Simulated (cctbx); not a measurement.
# Lattice, Laue class and space group of a new crystal

Cell: a = 15.0590 Å, b = 15.0590 Å, c = 9.2340 Å, α = 90.00°, β = 90.00°, γ = 120.00°. Expected content of the cell: Sn3 Ga36 Mg48.

Simulated single-crystal data (cctbx): Mo Kα, λ = 0.71073 Å, to d = 0.8 Å, 70 % of the full sphere, strongest reflection 5000 counts, noise from counting, a 4 % proportional error and a noise floor of 15 counts (s.d.); no absorption.

A first pass over the reflections prints:

```text
10309 reflections to d = 0.801 A
centring   violations  <I/sigma> of those
    A       1295 of  5134      2.9
    B       1295 of  5155      2.9
    C       1268 of  5163      2.9
    I       1290 of  5111      2.9
    R          0 of  6839     -0.0
    F       1929 of  7726      2.9
Laue class    unique    Rint  (classes that these axes allow; Friedel mates merged)
R -3 :H           820   0.065
R -3 m :H         464   0.068
space group    extra absences  I>4sigma  <I/sigma>
R 3 2 :H                0          0         -  acentric
R 3 m :H                0          0         -  acentric
R -3 m :H               0          0         -  centric
Wilson B = 1.01 A^2   <|E^2-1|> = 0.748 (0.968 centric, 0.736 acentric)   E^2>4: 2.0 %
shell (A)         n   <I/sigma>
 7.54 - 1.60     66     28.5
 1.60 - 1.27     60     28.3
 1.27 - 1.11     57     25.2
 1.11 - 1.01     59     17.7
 1.01 - 0.94     51     22.9
 0.94 - 0.88     50     17.4
 0.88 - 0.84     55     18.0
 0.84 - 0.80     66     10.9
```

**Question.** What are the lattice type, the Laue class and the likely space group?

The reflections that R centring forbids are absent (⟨I/σ⟩ near 0), so the lattice is R.

Rint stays low (0.065 to 0.068) up to R -3 m :H, the highest class in these axes.

3 settings pass the absence test. No glide or screw absences show, which leaves R 3 2, R 3 m and R -3 m.

⟨|E²−1|⟩ = 0.748 leans to a non-centrosymmetric structure. The Wilson B of 1.01 Å² means U ≈ 0.0128 Å².

The true group is R3m (no. 160), Laue class -3m, non-centrosymmetric. The tables only narrow the choice to the tied entries; cell content, site symmetry and trial solutions must settle it.

The model is made up (kin elements in a known structure type, no relaxation), so it says nothing on whether the phase exists.

Measured cost: 0.28 s on 1 thread of Arm Neoverse V2, shared host (cctbx, space-group search, Mg16Ga12Sn).

[Logs are printed without paths, hosts, clocks, repeated set-up lines and the standing remarks that a program may print on its own settings, such as how far it seeks lower states.]
